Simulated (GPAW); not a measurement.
# As K ELNES/XANES of zinc-blende (AlAs)₁₋ₓ(InAs)ₓ at x = 0.125 from DFT, part 2 of 3

What does the As K edge look like in zinc-blende (AlAs)₁₋ₓ(InAs)ₓ at x = 0.125?

GPAW 26.7.0; X-ray absorption from dipole matrix elements to empty bands, plane-wave PAW PBE.

So far. Step 3 (The field without a hole): The mesh shows a gap of 1.41 eV. The excited electron is kept all the same, so that all members of the series, with or without a gap, are treated alike.

### Step 5. Spectrum with XCH, As atom 2

The holes are 8.1 Å apart. In GPAW the data set carries the hole's charge, so charge=0 means a charged cell and charge=-1 a neutral one. The excited electron is kept in the cell, where it fills the lowest empty states and screens the hole. After the field has converged, empty bands are computed with the density fixed and the dipole matrix elements are summed.

The absorber has 3 Al at 2.44 Å and 1 In at 2.58 Å (distorted tetrahedral).

Contents of xas.py:

```python
import numpy as np
from ase import Atoms
from ase.parallel import parprint, paropen
from gpaw import GPAW, PW, FermiDirac, Mixer, MixerDif, setup_paths
from gpaw.test import gen
setup_paths.insert(0, '.')
gen('As', name='fch1s', xcname='PBE', corehole=(1, 0, 1), write_xml=True)
from gpaw.mpi import world
world.barrier()

atoms = Atoms('InAsAlAsAlAsAlAsAlAsAlAsAlAsAlAs',
    cell=[[0, 5.710625, 5.710625],
     [5.710625, 0, 5.710625],
     [5.710625, 5.710625, 0]],
    scaled_positions=[[0.9993717, 0.0009298, 0.0003026],
     [0.1301835, 0.1317072, 0.1303333],
     [0.0007461, 0.9994261, 0.5002602],
     [0.1302817, 0.1313679, 0.608835],
     [0.9997232, 0.5018788, 0.9994763],
     [0.1309197, 0.6093394, 0.1307685],
     [0.9974957, 0.50165, 0.5007784],
     [0.124211, 0.6251941, 0.6250494],
     [0.5001254, 0.9982624, 0.9990075],
     [0.6077104, 0.1285516, 0.1312391],
     [0.5002441, 0.998678, 0.5012748],
     [0.6261869, 0.1237917, 0.6245452],
     [0.5011751, 0.4983397, 0.9998622],
     [0.6252671, 0.6239183, 0.1245454],
     [0.4992882, 0.4988364, 0.4996362],
     [0.623306, 0.6242594, 0.6254592]],
    pbc=True)
atoms.calc = calc = GPAW(legacy_gpaw=True, mode=PW(400, force_complex_dtype=True), xc='PBE', setups={1: 'fch1s'},
    kpts={'size': (3, 3, 3), 'gamma': True}, occupations=FermiDirac(0.04),
    charge=-1, mixer=Mixer(0.1, 5, 50), maxiter=150,
    convergence={'density': 0.0001, 'eigenstates': 1e-6}, txt='scf.txt')
energy = atoms.get_potential_energy() + calc.get_reference_energy()
ef = calc.get_fermi_level()
out = dict(energy=energy, fermi=ef, forces=atoms.get_forces().tolist())
parprint(f'all-electron energy {energy:.4f} eV, Fermi level {ef:.4f} eV')
ev = np.array([[calc.get_eigenvalues(k, s) for k in range(len(calc.get_ibz_k_points()))] for s in range(calc.get_number_of_spins())])
out['homo'], out['lumo'], out['counts'] = ev[ev < ef].max(), ev[ev > ef].min(), sorted(set((ev < ef).sum((0, 2)).tolist()))
out['filled'] = (ev[:, 0] < ef).sum(1).tolist()

from ase.units import Ha
from gpaw.xas import dipole_matrix_elements
nb = int(calc.get_number_of_electrons() / 2) + 190
top, nb = nb, nb + 8 + nb // 12
nscf = calc.fixed_density(kpts={'size': (4, 4, 4), 'gamma': True}, nbands=nb,
    convergence={'bands': top, 'eigenstates': 5e-3}, maxiter=60, txt='nscf.txt')
cell = atoms.cell.array
ops = [cell.T @ U.T @ np.linalg.inv(cell.T) for U in nscf.wfs.kd.symmetry.op_scc]
filled = [37]  # bands filled in the ground state, by spin
E = np.arange(-6, 30, 0.1)
fwhm = np.interp(E, [4, 25], [2.14, 3.5])
Y, X, zero, highest = 0, 0, 1e9, 1e9
for spin in range(nscf.get_number_of_spins()):
    wfs = nscf.wfs
    mine = wfs.bd.get_slice()  # this rank's bands
    A = dipole_matrix_elements(wfs.setups[1])
    eps = np.zeros((wfs.kd.nibzkpts, nb))
    d = np.zeros((3, A.shape[1], wfs.kd.nibzkpts, nb), complex)
    for kpt in wfs.kpt_u:
        if kpt.s == spin and 1 in kpt.P_ani:
            eps[kpt.k, mine] = kpt.eps_n * Ha
            d[:, :, kpt.k, mine] = (kpt.weight * wfs.nspins / 2) ** 0.5 * np.inner(A, kpt.P_ani[1])
    world.sum(eps)
    world.sum(d)
    T = np.einsum('amkn,bmkn->abkn', d, d.conj()).real
    T = sum(np.einsum('ai,ijkn,bj->abkn', R, T, R) for R in ops) / len(ops)
    empty = np.ones_like(eps, bool) & (np.arange(nb) >= filled[spin])
    zero, highest = min(zero, eps[empty].min()), min(highest, eps[:, top - 1].min())
    lines = [(eps, T, empty)] if spin == 0 else lines + [(eps, T, empty)]
for eps, T, empty in lines:
    f = np.einsum('aakn->akn', T).reshape(3, -1)
    x = eps.ravel() - zero
    w = np.interp(x, E, fwhm) / 2.35482
    g = np.exp(-0.5 * ((E[:, None] - x) / w) ** 2) / (w * (2 * np.pi) ** 0.5)
    Y = Y + (f * empty.ravel()) @ g.T
    X = X + (f * ~empty.ravel()) @ g.T
out.update(E=E.round(2).tolist(), xas=Y.tolist(), xes=X.tolist(), zero=zero, valid=highest - zero, nk=len(eps), nb=nb)
for i in range(0, len(E), 10):
    parprint(f'{E[i]:7.2f}', *(f'{v:10.3e}' for v in Y[:, i]))
import json
with paropen('out.json', 'w') as f:
    json.dump(out, f)
```

On the command line:

```sh
OMP_NUM_THREADS=1 mpirun -n 4 gpaw python xas.py
```

Numbers of over 12 decimals in the logs are rounded to 6 here.

The log of the run:

```text
Input parameters:
  charge: -1
  convergence: {density: 0.0001,
                eigenstates: 1e-06}
  kpts: {gamma: True,
         size: (3, 3, 3)}
  maxiter: 150
  mixer: {backend: pulay,
          beta: 0.1,
          method: separate,
          nmaxold: 5,
          weight: 50}
  mode: {ecut: 400.0,
         force_complex_dtype: True,
         name: pw}
  occupations: {fixmagmom: False,
                name: fermi-dirac,
                width: 0.04}
  setups: {1: fch1s}
  xc: PBE

Initialize ...

[... PAW data sets ...]

Reference energy: -686311.567033  # eV

Spin-paired calculation

[... convergence settings ...]
Symmetries present (total): 1
  [... symmetry matrices ...]

27 k-points: 3 x 3 x 3 Monkhorst-Pack grid
14 k-points in the irreducible part of the Brillouin zone
       k-points in crystal coordinates                weights
   0:     0.00000000    0.00000000    0.00000000          1/27
   1:     0.00000000    0.00000000    0.33333333          2/27
   2:     0.00000000    0.33333333   -0.33333333          2/27
   3:     0.00000000    0.33333333    0.00000000          2/27
   4:     0.00000000    0.33333333    0.33333333          2/27
   5:     0.33333333   -0.33333333   -0.33333333          2/27
   6:     0.33333333   -0.33333333    0.00000000          2/27
   7:     0.33333333   -0.33333333    0.33333333          2/27
   8:     0.33333333    0.00000000   -0.33333333          2/27
   9:     0.33333333    0.00000000    0.00000000          2/27
          ...
  13:     0.33333333    0.33333333    0.33333333          2/27

Wave functions: Plane wave expansion
  Cutoff energy: 400.000 eV
  Number of coefficients (min, max): 6735, 6774
  Pulay-stress correction: 0.000000 eV/Ang^3 (de/decut=0.000000)
  Using FFTW library
  Wavefunction extrapolation:
    Improved wavefunction reuse through dual PAW basis

Occupation numbers: Fermi-Dirac:
  width: 0.0400  # eV

Eigensolver
   Davidson(niter=2)

Densities:
  Coarse grid: 40*40*40 grid
  Fine grid: 80*80*80 grid
  Total Charge: 0.000000

Density mixing:
  Method: separate
  Backend: pulay
  Linear mixing parameter: 0.1
  old densities: 5
  Width of damping distribution: 1.1
  Damping of long wavelength oscillations: 50

[... Hamiltonian set-up ...]
Number of atoms: 16
Number of atomic orbitals: 69
Number of bands in calculation: 49
Number of valence electrons: 75
Bands to converge: occupied

... initialized

Initializing position-dependent things.

Density initialized from atomic densities
Creating initial wave functions:
  49 bands from LCAO basis set

                                   Al

                          Al            Al

                            As Al
                                 Al
                    As
          In            Al
                     As
                             Al
             As            As

                  As
                   As

           As

Atomic positions and initial magnetic moments

Positions:
   0 In     0.007038    5.708765    5.712347    ( 0.0000,  0.0000,  0.0000)
   1 As     1.496415    1.487714    1.495560    ( 0.0000,  0.0000,  0.0000)
   2 Al     8.564146    2.861059    5.711608    ( 0.0000,  0.0000,  0.0000)
   3 As     4.227021    4.220818    1.494183    ( 0.0000,  0.0000,  0.0000)
   4 Al     8.573676   11.416679    8.575086    ( 0.0000,  0.0000,  0.0000)
   5 As     4.226479    1.494403    4.227342    ( 0.0000,  0.0000,  0.0000)
   6 Al     5.724493    8.556082    8.561059    ( 0.0000,  0.0000,  0.0000)
[...]
13 As     4.274196    4.281898    7.133629    ( 0.0000,  0.0000,  0.0000)
  14 Al     5.701903    5.704483    5.699915    ( 0.0000,  0.0000,  0.0000)
  15 As     7.136674    7.131230    7.124378    ( 0.0000,  0.0000,  0.0000)

Unit cell:
           periodic     x           y           z      points  spacing
  1. axis:    yes    0.000000    5.710625    5.710625    40     0.1649
  2. axis:    yes    5.710625    0.000000    5.710625    40     0.1649
  3. axis:    yes    5.710625    5.710625    0.000000    40     0.1649

  Lengths:   8.076043   8.076043   8.076043
  Angles:   60.000000  60.000000  60.000000

Effective grid spacing dv^(1/3) = 0.1799

iter:   1   -85.108254
iter:   2   -83.797327   -1.90  -0.89
iter:   3   -82.227253   -1.38  -0.94
iter:   4   -82.266473   -2.38  -1.19
iter:   5   -82.220179   -2.62  -1.32
iter:   6   -82.212056   -2.65  -1.83
iter:   7   -82.190239c  -3.66  -2.10
iter:   8   -82.186686c  -3.93  -2.39
iter:   9   -82.185728c  -4.34  -2.60
iter:  10   -82.185653c  -5.60  -2.97
iter:  11   -82.185492c  -5.78  -3.04
iter:  12   -82.185599c  -6.20c -3.30
iter:  13   -82.185678c  -6.46c -3.36
iter:  14   -82.185630c  -6.74c -3.60
iter:  15   -82.185629c  -7.67c -3.76
iter:  16   -82.185608c  -7.28c -3.86
iter:  17   -82.185600c  -8.08c -4.14c

Converged after 17 iterations.

Dipole moment: (-24.343192, -24.168062, -24.124992) |e|*Ang

Energy contributions relative to reference atoms: (reference = -686311.567033)

Kinetic:       +177.654463
Potential:     -162.137336
External:        +0.000000
XC:             -97.867361
Entropy (-ST):   -0.020345
Local:           +0.174807
SIC:             +0.000000
--------------------------
Free energy:    -82.195772
Extrapolated:   -82.185600

Showing only first 2 kpts
 Kpt  Band  Eigenvalues  Occupancy
  0    35      4.34988    2.00000
  0    36      4.35132    2.00000
  0    37      5.39900    2.00000
  0    38      5.79794    1.99993

  1    35      4.01213    2.00000
  1    36      4.09011    2.00000
  1    37      6.13286    1.74463
[...]
Fermi level: 6.20972

No gap
No difference between direct/indirect transitions

Forces in eV/Ang:
  0 In   -0.57093   -0.57528   -0.57987
  1 As    0.23498    0.24566    0.24446
  2 Al    0.46165    0.44873   -0.45398
  3 As   -0.08297   -0.09082    0.11089
  4 Al    0.44962   -0.45306    0.44357
  5 As   -0.08648    0.10469   -0.09383
  6 Al   -0.00883    0.00233   -0.01400
[...]
13 As    0.03063    0.03426   -0.08762
 14 Al    0.01484    0.01240    0.01673
 15 As   -0.02506   -0.01585   -0.01337
Scalar-relativistic atomic PBE calculation for As (Arsenic, Z=33)
Core hole in 1s state (1s occupation: 1.0)
600 radial gridpoints.
|------------------------------------------------|
|------------------------------------------------|
[... the atom generator's iteration count ...]

Energy contributions:
-------------------------
Kinetic:    +1851.248669
XC:           -73.531634
Potential:  -3600.166259
-------------------------
Total:      -1822.449223

state      eigenvalue         ekin         rmax
-----------------------------------------------
1s^1.0 :  -445.263957   560.000236        0.030
2s^2.0 :   -58.288052   111.893877        0.167
2p^6.0 :   -52.217924   110.227557        0.132
3s^2.0 :    -8.061247    26.339154        0.508
3p^6.0 :    -5.996830    24.149555        0.501
3d^10.0:    -2.360744    19.310469        0.452
4s^2.0 :    -0.971867     3.776914        1.511
4p^3.0 :    -0.567835     2.620394        1.753
-----------------------------------------------
(units: Bohr and Hartree)

Generating PAW setup
Kinetic energy of the core from tauc = 1855.494658136941
Cutoffs:
rc(s)=2.000
rc(p)=2.000
rc(d)=2.000
rc(vbar)=1.800
rc(comp)=2.000
rc(nct)=2.000

Kinetic energy of the core states: 1835.833659
Charge: 1.0
Core electrons: 27.0
Valence electrons: 5.0
Pseudo-core charge: 0.751850
Shape function alpha=2.500
Pseudo-electron charge 6.366203
state    eigenvalue         norm
--------------------------------
4s(2) :    -0.971867     1.258173
*s    :     0.028133
4p(3) :    -0.567835     1.032669
*p    :     0.432165
*d    :     0.000000
--------------------------------

Diagonalizing with gridspacing h=0.050

state   all-electron     PAW
-------------------------------
4s:      -0.971867    -0.972276
4p:      -0.567835    -0.568225
*d:                   -0.128592
*f:                   -0.019690
-------------------------------
all-electron energy -686393.7526 eV, Fermi level 6.2097 eV
[...]
27.00  9.282e-08  9.280e-08  9.297e-08
  28.00  7.812e-08  7.822e-08  7.834e-08
  29.00  6.981e-08  6.994e-08  7.000e-08
```

Run time: 6 min. Hardware: 4 MPI ranks of Arm Neoverse V2, shared host; peak memory 0.75 GiB.

The As K spectrum, As atom 2, excited-electron core hole (neutral cell) (energy from the bottom of the conduction band, which holds the excited electron; intensity scaled to a mean of 1 over the first 20 eV):

| E (eV) | intensity |
| --- | --- |
| -2.0 | 0.00 |
| -1.5 | 0.01 |
| -1.0 | 0.03 |
| -0.5 | 0.09 |
| 0.0 | 0.21 |
| 0.5 | 0.43 |
| 1.0 | 0.68 |
| 1.5 | 0.91 |
| 2.0 | 1.04 |
| 2.5 | 1.10 |
| 3.0 | 1.19 |
| 3.5 | 1.29 |
| 4.0 | 1.36 |
| 4.5 | 1.36 |
| 5.0 | 1.33 |
| 5.5 | 1.33 |
| 6.0 | 1.35 |
| 6.5 | 1.36 |
| 7.0 | 1.32 |
| 7.5 | 1.24 |
| 8.0 | 1.16 |
| 8.5 | 1.08 |
| 9.0 | 1.01 |
| 9.5 | 0.93 |
| 10.0 | 0.86 |
| 10.5 | 0.83 |
| 11.0 | 0.83 |
| 11.5 | 0.86 |
| 12.0 | 0.91 |
| 12.5 | 0.94 |
| 13.0 | 0.94 |
| 13.5 | 0.91 |
| 14.0 | 0.87 |
| 14.5 | 0.84 |
| 15.0 | 0.83 |
| 15.5 | 0.85 |
| 16.0 | 0.89 |
| 16.5 | 0.92 |
| 17.0 | 0.93 |
| 17.5 | 0.93 |
| 18.0 | 0.92 |
| 18.5 | 0.91 |
| 19.0 | 0.90 |
| 19.5 | 0.91 |
| 20.0 | 0.92 |
| 20.5 | 0.92 |
| 21.0 | 0.92 |
| 21.5 | 0.92 |
| 22.0 | 0.92 |
| 22.5 | 0.93 |
| 23.0 | 0.96 |
| 23.5 | 0.99 |
| 24.0 | 1.03 |
| 24.5 | 1.05 |
| 25.0 | 1.05 |
| 25.5 | 1.03 |
| 26.0 | 0.99 |
| 26.5 | 0.92 |
| 27.0 | 0.85 |

Main maxima below 26 eV (height): 4.2 eV (1.37), 6.4 eV (1.37), 12.8 eV (0.94), 17.2 eV (0.93) and 24.8 eV (1.05). A K edge sees empty p states on the absorber.

The energy difference (zero at 11902 eV) isn't read as a photon energy: for so heavy an absorber the terms left out (the hole's spin, the functional's error) amount to tens of eV or more.

### Step 6. Cell without a hole, the energy reference

The absorbing element, whose data set is made anew, changes for the next run, so it gets a reference energy of its own.

Contents of scf.py:

```python
import numpy as np
from ase import Atoms
from ase.parallel import parprint, paropen
from gpaw import GPAW, PW, FermiDirac, Mixer, MixerDif, setup_paths
from gpaw.test import gen
setup_paths.insert(0, '.')
gen('Al', name='nch1s', xcname='PBE', corehole=(1, 0, 0), write_xml=True)
from gpaw.mpi import world
world.barrier()

atoms = Atoms('InAsAlAsAlAsAlAsAlAsAlAsAlAsAlAs',
    cell=[[0, 5.710625, 5.710625],
     [5.710625, 0, 5.710625],
     [5.710625, 5.710625, 0]],
    scaled_positions=[[0.9993717, 0.0009298, 0.0003026],
     [0.1301835, 0.1317072, 0.1303333],
     [0.0007461, 0.9994261, 0.5002602],
     [0.1302817, 0.1313679, 0.608835],
     [0.9997232, 0.5018788, 0.9994763],
     [0.1309197, 0.6093394, 0.1307685],
     [0.9974957, 0.50165, 0.5007784],
     [0.124211, 0.6251941, 0.6250494],
     [0.5001254, 0.9982624, 0.9990075],
     [0.6077104, 0.1285516, 0.1312391],
     [0.5002441, 0.998678, 0.5012748],
     [0.6261869, 0.1237917, 0.6245452],
     [0.5011751, 0.4983397, 0.9998622],
     [0.6252671, 0.6239183, 0.1245454],
     [0.4992882, 0.4988364, 0.4996362],
     [0.623306, 0.6242594, 0.6254592]],
    pbc=True)
atoms.calc = calc = GPAW(legacy_gpaw=True, mode=PW(400, force_complex_dtype=True), xc='PBE', setups={2: 'nch1s'},
    kpts={'size': (3, 3, 3), 'gamma': True}, occupations=FermiDirac(0.02),
    charge=0, mixer=Mixer(0.1, 5, 50), maxiter=150,
    convergence={'density': 0.0001, 'eigenstates': 1e-6}, txt='scf.txt')
energy = atoms.get_potential_energy() + calc.get_reference_energy()
ef = calc.get_fermi_level()
out = dict(energy=energy, fermi=ef, forces=atoms.get_forces().tolist())
parprint(f'all-electron energy {energy:.4f} eV, Fermi level {ef:.4f} eV')
ev = np.array([[calc.get_eigenvalues(k, s) for k in range(len(calc.get_ibz_k_points()))] for s in range(calc.get_number_of_spins())])
out['homo'], out['lumo'], out['counts'] = ev[ev < ef].max(), ev[ev > ef].min(), sorted(set((ev < ef).sum((0, 2)).tolist()))
out['filled'] = (ev[:, 0] < ef).sum(1).tolist()
import json
with paropen('out.json', 'w') as f:
    json.dump(out, f)
```

On the command line:

```sh
OMP_NUM_THREADS=1 mpirun -n 4 gpaw python scf.py
```

The log of the run:

```text
Input parameters:
  convergence: {density: 0.0001,
                eigenstates: 1e-06}
  kpts: {gamma: True,
         size: (3, 3, 3)}
  maxiter: 150
  mixer: {backend: pulay,
          beta: 0.1,
          method: separate,
          nmaxold: 5,
          weight: 50}
  mode: {ecut: 400.0,
         force_complex_dtype: True,
         name: pw}
  occupations: {fixmagmom: False,
                name: fermi-dirac,
[...]
3s(2) :    -0.284901     1.047805
*s    :     0.715099
3p(1) :    -0.099662     0.998886
*p    :     0.900338
*d    :     0.000000
--------------------------------

Diagonalizing with gridspacing h=0.050

state   all-electron     PAW
-------------------------------
3s:      -0.284901    -0.284982
3p:      -0.099662    -0.099717
*d:                    0.026616
*f:                    0.063447
-------------------------------
all-electron energy -698296.1711 eV, Fermi level 4.9043 eV
[key lines of the parts left out:]
Converged after 16 iterations.
Dipole moment: (-23.508110, -23.325491, -23.287926) |e|*Ang
Free energy:    -72.999533
Fermi level: 4.90429
```

Wall time 39 s (4 MPI ranks); peak memory 0.33 GiB; 2.6 min of CPU time.

Reference energy: -698296.171 eV with the cores included.

[end of part 2 of 3]

[Banner, clock and machine lines of the logs are left out without a mark of their own.]

[Logs are printed without paths, hosts, clocks, repeated set-up lines and the standing remarks that a program may print on its own settings, such as how far it seeks lower states.]

[Hosts, paths, dates, database ids (printed as entryN), source tags and the programs' standing remarks are cut or masked in the printed files.]

[Lists of maxima count a maximum above −3 eV only where it reaches 4 % of the highest in the window and stands out from its surroundings by 2 % of it (1.5 % where it reaches 55 %); shoulders and weaker maxima are passed over, and of the rest the first, up to two pre-edge ones and the few strongest are named.]
